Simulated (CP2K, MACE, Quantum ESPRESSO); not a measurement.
# Bulk modulus two ways: CdSe/MgSe superlattice along [111] (30 atoms), MACE MP-0b3 medium

The cell holds 30 atoms (9 Cd, 15 Se and 6 Mg). Recipe: zinc-blende lattice with in-plane constant 5.9835 Å; 3 periods of CdSe and 2 of MgSe along [111], 1 x 1 in-plane cells; the two parts stretched along z by 1.0267 and 0.9736; no plane holds both Cd and Mg; every coordinate displaced by a Gaussian of 0.07 Å. Then the atoms were relaxed with MACE MP-0b3 medium in the fixed cell.

Calculated with MACE MP-0b3 medium: MACE MP-0b3 medium, trained on PBE(+U) plane-wave data, no dispersion term. The cell is scaled evenly by ±3 % in volume, with fractional positions held.

```
volume (Å³/atom)  energy less the middle row's (meV/atom)  pressure (GPa)
          26.116                                   20.416           4.995
          26.924                                    0.000           3.154
          27.732                                  -11.832           1.582
```

**Question.** Find the bulk modulus at the middle volume from the pressures and from the energies, and check the printed pressure against the slope of the energy (1 meV/Å³ = 0.16022 GPa).

Worked:

The step is h = 0.8077 Å³. From pressures: B = −V dP/dV = 26.924 × (4.995 − (1.582)) / (2 × 0.8077) = 56.9 GPa.

From energies: B = V d²E/dV² = 26.924 × (20.416 + (-11.832)) / 0.8077² = 354.2 meV/Å³ = 56.8 GPa.

Slope: P = −dE/dV = −(-11.832 − (20.416)) / (2 × 0.8077) = 20.0 meV/Å³ = 3.20 GPa, against 3.15 GPa printed.

The two moduli agree within 0 %.

A central difference over ±3 % overstates P by about B(1 + B′)(0.03)²/6, some 0.04 GPa for B′ = 4.

Limits: three points, a static cell at zero temperature, the cell shape held; the modulus is that at 3.2 GPa, not at zero pressure.

Wall times in the study that this comes from, which may hold more runs than are used here (MACE, Mg2Cd3Se5, 30 atoms), on shared hosts:

| run | hardware | runs | wall time |
| --- | --- | --- | --- |
| relaxation | 4 threads of Arm Neoverse V2 | 1 | 18 s |
| single point | 1 thread of Arm Neoverse V2 | 3 | 6 to 6.2 s each |

[Logs are printed without paths, hosts, clocks, repeated set-up lines and the standing remarks that a program may print on its own settings, such as how far it seeks lower states.]

[Hosts, paths, dates, database ids (printed as entryN), source tags and the programs' standing remarks are cut or masked in the printed files.]

[This study's Quantum ESPRESSO runs used version 7.5.]
